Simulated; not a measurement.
**InB2 (built on the sites of a database entry of YAl2): from the cell to its phonons**

Task: relax InB2 (built on the sites of a database entry of YAl2), then find its harmonic phonons.

Main program and level: unnamed code; DFT PBEsol, scalar-relativistic, plane waves, norm-conserving pseudopotentials.

The structure was built from a prototype and need not be the compound's stable phase.

**1. Starting point**

The structure is cubic, space group Fd-3m (No. 227). The conventional cell has a = 6.103 Å, b = 6.103 Å, c = 6.103 Å, α = 90.00°, β = 90.00°, γ = 90.00°. In has 12 B at 2.53 Å and 4 In at 2.64 Å nearest. Nearest to B lie 6 B at 2.16 Å and 6 In at 2.53 Å. Farther neighbours are not listed.

Structure file:

```cif
data_structure
_symmetry_space_group_name_H-M 'P 1'
_symmetry_Int_Tables_number 1
_cell_length_a 4.3153
_cell_length_b 4.3153
_cell_length_c 4.3153
_cell_angle_alpha 60.000
_cell_angle_beta 60.000
_cell_angle_gamma 60.000
_cell_volume 56.82
loop_
_atom_site_label
_atom_site_type_symbol
_atom_site_fract_x
_atom_site_fract_y
_atom_site_fract_z
_atom_site_occupancy
In1 In 0.75000 0.75000 0.75000 1
In2 In 0.50000 0.50000 0.50000 1
B3 B 0.12500 0.62500 0.12500 1
B4 B 0.12500 0.12500 0.62500 1
B5 B 0.62500 0.12500 0.12500 1
B6 B 0.12500 0.12500 0.12500 1
```

**2. Coarse relaxation**

The start is far from rest, so a relaxation with loose tolerances brings it close first.

Contents of input.yaml:

```yaml
crystal:
  lattice:
    - [0.0, 3.05137, 3.05137]
    - [3.05137, 0.0, 3.05137]
    - [3.05137, 3.05137, 0.0]
  atoms:
    - { symbol: In, position: [0.75, 0.75, 0.75] }
    - { symbol: In, position: [0.5, 0.5, 0.5] }
    - { symbol: B, position: [0.125, 0.625, 0.125] }
    - { symbol: B, position: [0.125, 0.125, 0.625] }
    - { symbol: B, position: [0.625, 0.125, 0.125] }
    - { symbol: B, position: [0.125, 0.125, 0.125] }
kpoints:
  mp_grid: { grid: [6, 6, 6] }
hamiltonian:
  xc: pbesol
  pseudopotentials: { kind: nc }
scf:
  occupations: { method: gaussian, width: 0.1 }
output:
  forces: true
  stress: true
  eigenvalues: true
relax:
  adjacent_minimum: "off"
  f_tol: 0.05
  max_steps: 80
  cell: { stress_tol: 0.5 }
```

Launch:

```console
dft run input.yaml --threads 8 --pin off --max-ram 14336MiB --backend cpu --events-out ev --progress --plain --runs-dir out
```

Numbers of over 12 decimals in the logs are rounded to 6 here.

What it wrote:

```text
The last accepted step is kept in <dir> (removed where the run ends without a failure and the disk answers)
Engine: dft, x86_64-unknown-linux-gnu
Pseudopotentials: kind: nc
Pseudopotential: In, nc, valence charge 13, recommended cutoff 952.398519 eV (normal), In.nc.paw (PseudoDojo's, or run here from an input of PseudoDojo's: the run reads no file of this project's for it)
[...]
cell:  # Å, volume = 71.6606 Å³
    - [0, 3.296731, 3.296731]
    - [3.296731, 0, 3.296731]
    - [3.296731, 3.296731, 0]
  atoms:
    - { symbol: In, position: [0.750000, 0.750000, 0.750000] }
    - { symbol: In, position: [0.5, 0.500000, 0.5] }
    - { symbol: B, position: [0.125, 0.625000, 0.125] }
    - { symbol: B, position: [0.125, 0.125, 0.625000] }
    - { symbol: B, position: [0.625000, 0.125, 0.125] }
    - { symbol: B, position: [0.125, 0.125000, 0.125] }
[key lines of the parts left out:]
SCF converged after 4 iterations
Free energy (F): -3917.532982 eV
Fermi energy:    12.306518 eV
P = ⅓ Tr σ = 0.1979 GPa (1.979 kbar)
```

Elapsed: 2.5 s, on 8 threads of Intel Xeon Platinum 8488C (Sapphire Rapids), shared host; peak memory 0.72 GiB.

Step by step:

```csv
step,energy less that of the first step (eV),largest force component (eV/Å),pressure (GPa),volume (Å³)
1,0.0000,0.0000,44.83,56.82
2,-1.4749,0.0000,12.76,65.54
3,-1.6780,0.0000,3.17,69.80
4,-1.6948,0.0000,-0.13,71.66
5*,-1.7075,0.0000,0.20,71.66
```

Relaxation steps marked * repeat the geometry before them on a plane-wave basis chosen anew for their cell, so energy and pressure can jump there.

The run keeps the 48 symmetry operations that it works with, so distortions that break them were not tested.

```csv
"conventional cell, symmetrised",before,after,change
a (Å),6.103,6.593,+8.0 %
b (Å),6.103,6.593,+8.0 %
c (Å),6.103,6.593,+8.0 %
volume (Å³/atom),9.47,11.94,+26.1 %
```

Final coordinates:

```xyz
6
Lattice="0.0000 3.2967 3.2967 3.2967 0.0000 3.2967 3.2967 3.2967 0.0000" Properties=species:S:1:pos:R:3 pbc="T T T"
In    4.9451    4.9451    4.9451
In    3.2967    3.2967    3.2967
B     2.4725    0.8242    2.4725
B     2.4725    2.4725    0.8242
B     0.8242    2.4725    2.4725
B     0.8242    0.8242    0.8242
```

Numbers from this step:

```yaml
pressure: 0.1979 GPa
volume_per_atom: 11.94 Å³
gap_on_the_k_mesh: 0 eV
```

In this step the volume went from 9.47 to 11.94 Å³/atom.

**3. Relaxation**

Harmonic phonons are second derivatives at a point where the forces vanish, and they are wanted at zero stress, so atoms and cell are relaxed first.

Edit input.yaml of step 2 so:

```diff
@@ -2,5 +2,5 @@
   lattice:
-    - [0.0, 3.05137, 3.05137]
-    - [3.05137, 0.0, 3.05137]
-    - [3.05137, 3.05137, 0.0]
+    - [0.0, 3.2967313515, 3.2967313515]
+    - [3.2967313515, 0.0, 3.2967313515]
+    - [3.2967313515, 3.2967313515, 0.0]
   atoms:
@@ -13,3 +13,3 @@
 kpoints:
-  mp_grid: { grid: [6, 6, 6] }
+  mp_grid: { grid: [10, 10, 10] }
 hamiltonian:
@@ -23,6 +23,10 @@
   eigenvalues: true
+  write_density: true
+  write_potential: true
+  elf: true
+  volumetric_format: npy
 relax:
   adjacent_minimum: "off"
-  f_tol: 0.05
+  f_tol: 0.005
   max_steps: 80
-  cell: { stress_tol: 0.5 }
+  cell: { stress_tol: 0.05 }
```

What it wrote:

```text
[...]
Crystal: 6 atoms, lattice volume = 71.661 Å³
Basis set: ecut = 1034.032677 eV, 5329 PW (Γ), exchange–correlation on 100×100×100 points (8 copies of the dense FFT grid, shifted against one another)
Bands: 25, of which v1, the nominal top of the filled ones, is band 19 counted from 1 (18 counted from 0)
Symmetry: 48 space group operations
[...]
k-points: 47 of 1000
[...]
SCF iter   1: F=—  HF=-3918.008319 eV  |F-HF|=—  |Δ(HF+E_count)|=         —  Δρ=2.89e-2  dr2=1.58e0  ethr=3.10e-3  ⟨swp⟩=6.0  Hψ=4998  notcnv=0
[...]
SCF iter   6: F=-3917.503474 eV  HF=-3917.503474 eV  |F-HF|=1.56e-8  |Δ(HF+E_count)|=   4.12e-7  Δρ=1.29e-5  dr2=7.71e-8  ethr=2.63e-10  ⟨swp⟩=21.2  Hψ=13390  notcnv=0
SCF 1 converged in 6 iterations: F = -3917.503474 eV  dr2 = 7.71e-8
  Residual-converged pass: ⟨swp⟩=1.1  Hψ=1367  notcnv=0  max |occ|·‖R‖ = 7.0e-9 eV (tolerance 1.0e-8 eV)  dr2=7.71e-8  max |Δocc| = 2.9e-10
relax step   1: F+E_penalty+E_count = -3917.50347355 eV  Δ(F+E_penalty+E_count) = +0.000e0 eV  max|allowed force component| = 1.388e-17 eV/Å  Δτ_max = 0.0000 Å  P = -0.111 GPa  Ω = 71.661 Å³  (6 SCF iters, dr2 threshold 1.00e-7 eV, accepted)
Crystal: 6 atoms, lattice volume = 71.560 Å³
[...]
SCF iter   4: F=-3917.503513 eV  HF=-3917.503513 eV  |F-HF|=1.37e-9  |Δ(HF+E_count)|=   1.62e-8  Δρ=2.57e-6  dr2=2.47e-9  ethr=8.06e-11  ⟨swp⟩=14.1  Hψ=10988  notcnv=0
SCF 2 converged in 4 iterations: F = -3917.503513 eV  dr2 = 2.47e-9
relax step   2: F+E_penalty+E_count = -3917.50351253 eV  Δ(F+E_penalty+E_count) = -3.898e-5 eV  max|allowed force component| = 1.156e-16 eV/Å  Δτ_max = 0.0000 Å  P = +0.050 GPa  Ω = 71.560 Å³  energy of the carried Pulay correction = +1.976e-5 eV  (4 SCF iters, dr2 threshold 3.06e-8 eV, accepted)
[...]
SCF iter   3: F=-3917.503490 eV  HF=-3917.503490 eV  |F-HF|=2.50e-11  |Δ(HF+E_count)|=  2.04e-10  Δρ=2.43e-7  dr2=4.45e-11  ethr=1.00e-12  ⟨swp⟩=11.8  Hψ=9651  notcnv=0
SCF 3 converged in 3 iterations: F = -3917.503490 eV  dr2 = 4.45e-11
relax step   3: F+E_penalty+E_count = -3917.50348963 eV  Δ(F+E_penalty+E_count) = +2.290e-5 eV  max|allowed force component| = 1.565e-16 eV/Å  Δτ_max = 0.0000 Å  P = +0.049 GPa  Ω = 71.560 Å³  stress off target by 4.95e-2 GPa  SCF on the basis re-selected at this cell (its energy is not comparable with the rows above)  (3 SCF iters)
basis re-selected at this cell: Δ(F+E_penalty+E_count) = +2.290e-5 eV, ΔP = -0.000 GPa vs the last step (what re-selecting the basis moved, of the pressure what is left beyond the Pulay correction that the steps carried, after the strain that the cell walked since its last selection, with what the two solves' SCF thresholds leave and, on support functions, any second-order correction that the steps lacked; it is no m [...]
SCF converged after 3 iterations
Free energy (F): -3917.503490 eV
[...]
Internal energy: -3917.492543 eV  (E = F + TS)
E sigma→0 (E₀):  -3917.498017 eV
Entropy (-TS):   -0.010946 eV (-1.824 meV/atom)
Fermi energy:    12.569301 eV
[...]
--- Stress (GPa, compression-positive) ---
        0.049484      -0.000000      -0.000000
       -0.000000       0.049484       0.000000
       -0.000000       0.000000       0.049484
  P = ⅓ Tr σ = 0.0495 GPa (0.495 kbar)
--- Band table (eV; the first three rows and the last of 47) ---
  k-point 0: bands = [... 15 lower, 9.2676, 9.2676, 9.2676, 9.5256, 11.5835, 11.5835, 13.4874, 13.4874, ... 2 higher]
  k-point 1: bands = [... 15 lower, 9.5863, 9.5863, 9.6313, 10.6357, 11.1158, 11.1158, 12.7374, 14.1612, ... 2 higher]
  k-point 2: bands = [... 15 lower, 9.7413, 9.7413, 10.1539, 10.8688, 10.8688, 11.7896, 12.5928, 15.4315, ... 2 higher]
  k-point 46: bands = [... 15 lower, 8.6141, 10.7489, 10.7489, 14.2583, 14.2583, 14.4187, 14.4187, 16.5865, ... 2 higher]
--- Relaxed structure (2 steps of the walk, 2 accepted, 1 SCFs on fresh bases) ---
[...]
cell:  # Å, volume = 71.5604 Å³
    - [0, 3.295194, 3.295194]
    - [3.295194, 0, 3.295194]
    - [3.295194, 3.295194, 0]
  atoms:
    - { symbol: In, position: [0.750000, 0.750000, 0.750000] }
    - { symbol: In, position: [0.500000, 0.500000, 0.500000] }
    - { symbol: B, position: [0.125, 0.625000, 0.125] }
    - { symbol: B, position: [0.125000, 0.125000, 0.625000] }
    - { symbol: B, position: [0.625000, 0.125, 0.125] }
    - { symbol: B, position: [0.125000, 0.125000, 0.125000] }
```

Elapsed: 4.2 s, on 8 threads; peak memory 0.85 GiB; 31 s of CPU time.

Little changed from the start: no atom moved by 0.005 Å and no cell edge by 0.1 %.

This step gave:

```
pressure        : 0.04948 GPa
volume per atom : 11.93 Å³
```

ELF in the ac plane of a cell with a along [110], b along [-110] and c along [001] of the cube at fractional y = 0.000, with atoms of In and B within 0.2 Å of it. It is the smooth field of the valence electrons, not physical close to the nuclei.

Ten even steps from '0' (0.03) to '9' (0.68), each cell a mean:
```
15323566422431532356642243
54224677532345422467753234
22234566433222223456643322
34565555566433456555556643
68998645799966899864579996
89736867844998973686784499
89303989600798930398960079
68537989844876853798984487
46899867999854689986799985
45665433566544566543356654
65432222233466543222223346
76422454323577642245432357
65323523423466532352342346
43324401532344332440153234
22323445423222232344542322
33232333222233323233322223
44323222232454432322223245
04423344323510442334432351
```
Columns run along a (9.3 Å), rows up along c (6.6 Å), edges of the conventional cell, whose origin can differ from the input's. Atoms in or near the plane, at fractional coordinates: In at (0.25, 0.25), In at (0.75, 0.25), In at (0.00, 0.00), In at (0.50, 0.00), B at (0.37, 0.63), B at (0.88, 0.63), B at (0.12, 0.63), B at (0.62, 0.63).

Electrostatic potential energy in the ac plane of a cell with a along [110], b along [-110] and c along [001] of the cube at fractional y = 0.000, with atoms of In and B within 0.2 Å of it. With pseudopotentials it is smooth inside the atoms' cores, unlike the true potential.

Values in eV, 10 rows by 16 columns, each cell a mean:
```
-59  -9  12  13  13  13   1 -47 -59  -9  12  13  13  13   1 -47
  3  10  13  13  13  13  11   5   3  10  13  13  13  13  11   5
 12   4   1  11  13   4   1  11  12   4   1  11  13   4   1  11
  9 -31 -47   3   9 -31 -47   3   9 -31 -47   3   9 -31 -47   3
 12  -4 -10   9  11  -4 -10   9  12  -4 -10   9  11  -4 -10   9
 13  13  12   9   8  11  13  13  13  13  12   9   8  11  13  13
 13  13   4 -31 -41  -3  12  13  13  13   4 -31 -41  -3  12  13
 13  12  -4 -69 -82 -18  10  13  13  12  -4 -69 -82 -18  10  13
 -7   6   6 -15 -21   2   8  -3  -7   6   6 -15 -21   2   8  -3
-74 -15  10  11  11  11  -3 -61 -74 -15  10  11  11  11  -3 -61
```
Columns run along a (9.3 Å; values clipped at the 3rd and 97th percentile), rows up along c (6.6 Å), edges of the conventional cell, whose origin can differ from the input's. Atoms in or near the plane, at fractional coordinates: In at (0.25, 0.25), In at (0.75, 0.25), In at (0.00, 0.00), In at (0.50, 0.00), B at (0.37, 0.63), B at (0.88, 0.63), B at (0.12, 0.63), B at (0.62, 0.63).

Valence density in the ac plane of a cell with a along [110], b along [-110] and c along [001] of the cube at fractional y = 0.000, with atoms of In and B within 0.2 Å of it. It is the smooth field of the valence electrons, not physical close to the nuclei.

Ten even steps from '_' (0.2 e/Å³) to '@' (5.8 e/Å³), each cell a mean:
```
##%%..________________==@@##%%..________________==@@
**::__________________..==**::__________________..==
____________________________________________________
____________________________________________________
____________________________________________________
____________________________________________________
____________________________________________________
____________________________________________________
____________________________________________________
____________________________________________________
____________________________________________________
__________::++==..__________________::++==..________
________..%%%%@@==________________..%%%%@@==________
________::@@::%%**________________::@@::%%**________
________..**@@%%::________________..**@@%%::________
::________..::..________..::________..::..________..
@@++..________________::%%@@++..________________::%%
--@@::________________**##--@@::________________**##
```
Columns run along a (9.3 Å), rows up along c (6.6 Å), edges of the conventional cell, whose origin can differ from the input's. Atoms in or near the plane, at fractional coordinates: In at (0.25, 0.25), In at (0.75, 0.25), In at (0.00, 0.00), In at (0.50, 0.00), B at (0.37, 0.63), B at (0.88, 0.63), B at (0.12, 0.63), B at (0.62, 0.63).

In this step the volume went from 11.94 to 11.93 Å³/atom.

**4. Relaxing to small forces for the phonons**

Phonons need a cell at rest on their own settings, so the relaxation is repeated with tight tolerances on forces and stress, using the mesh and the filling of the phonon run that follows.

Contents of input.yaml:

```yaml
crystal:
  lattice:
    - [0.0, 3.2951941004, 3.2951941004]
    - [3.2951941004, 0.0, 3.2951941004]
    - [3.2951941004, 3.2951941004, 0.0]
  atoms:
    - { symbol: In, position: [0.75, 0.75, 0.75] }
    - { symbol: In, position: [0.5, 0.5, 0.5] }
    - { symbol: B, position: [0.125, 0.625, 0.125] }
    - { symbol: B, position: [0.125, 0.125, 0.625] }
    - { symbol: B, position: [0.625, 0.125, 0.125] }
    - { symbol: B, position: [0.125, 0.125, 0.125] }
kpoints:
  mp_grid: { grid: [12, 12, 12] }
hamiltonian:
  xc: pbesol
  pseudopotentials: { kind: nc }
scf:
  occupations: { method: methfessel_paxton, width: 0.2 }
output:
  forces: true
  stress: true
  eigenvalues: true
relax:
  adjacent_minimum: "off"
  f_tol: 0.001
  max_steps: 60
  cell: { stress_tol: 0.01 }
```

What it wrote:

```text
[...]
Crystal: 6 atoms, lattice volume = 71.560 Å³
Basis set: ecut = 1034.032677 eV, 5329 PW (Γ), exchange–correlation on 100×100×100 points (8 copies of the dense FFT grid, shifted against one another)
Bands: 25, of which v1, the nominal top of the filled ones, is band 19 counted from 1 (18 counted from 0)
Symmetry: 48 space group operations
[...]
k-points: 72 of 1728
[...]
cell:  # Å, volume = 71.6293 Å³
    - [0, 3.296251, 3.296251]
    - [3.296251, 0, 3.296251]
    - [3.296251, 3.296251, 0]
  atoms:
    - { symbol: In, position: [0.75, 0.75, 0.75] }
    - { symbol: In, position: [0.5, 0.5, 0.5] }
    - { symbol: B, position: [0.125, 0.625, 0.125] }
    - { symbol: B, position: [0.125, 0.125, 0.625] }
    - { symbol: B, position: [0.625, 0.125, 0.125] }
    - { symbol: B, position: [0.125, 0.125, 0.125] }
[key lines of the parts left out:]
SCF converged after 5 iterations
Free energy (F): -3917.511402 eV
Fermi energy:    12.565312 eV
P = ⅓ Tr σ = -0.0000 GPa (-0.000 kbar)
```

Run time: 7.4 s. Hardware: 8 threads; peak memory 0.92 GiB; 55 s of CPU time.

Little changed from the start: no atom moved by 0.005 Å and no cell edge by 0.1 %.

Numbers from this step:

| Item | Value |
| --- | --- |
| pressure | -3.99e-6 GPa |
| volume per atom | 11.94 Å³ |

The forces vanish by symmetry and the pressure is 0.000 GPa, within the tolerances set. The cell now holds 11.94 Å³/atom.

[end of part 1 of 2]

[Logs are printed without paths, hosts, clocks, repeated set-up lines and the standing remarks that a program may print on its own settings, such as how far it seeks lower states.]

[Hosts, paths, dates, database ids (printed as entryN), source tags and the programs' standing remarks are cut or masked in the printed files.]
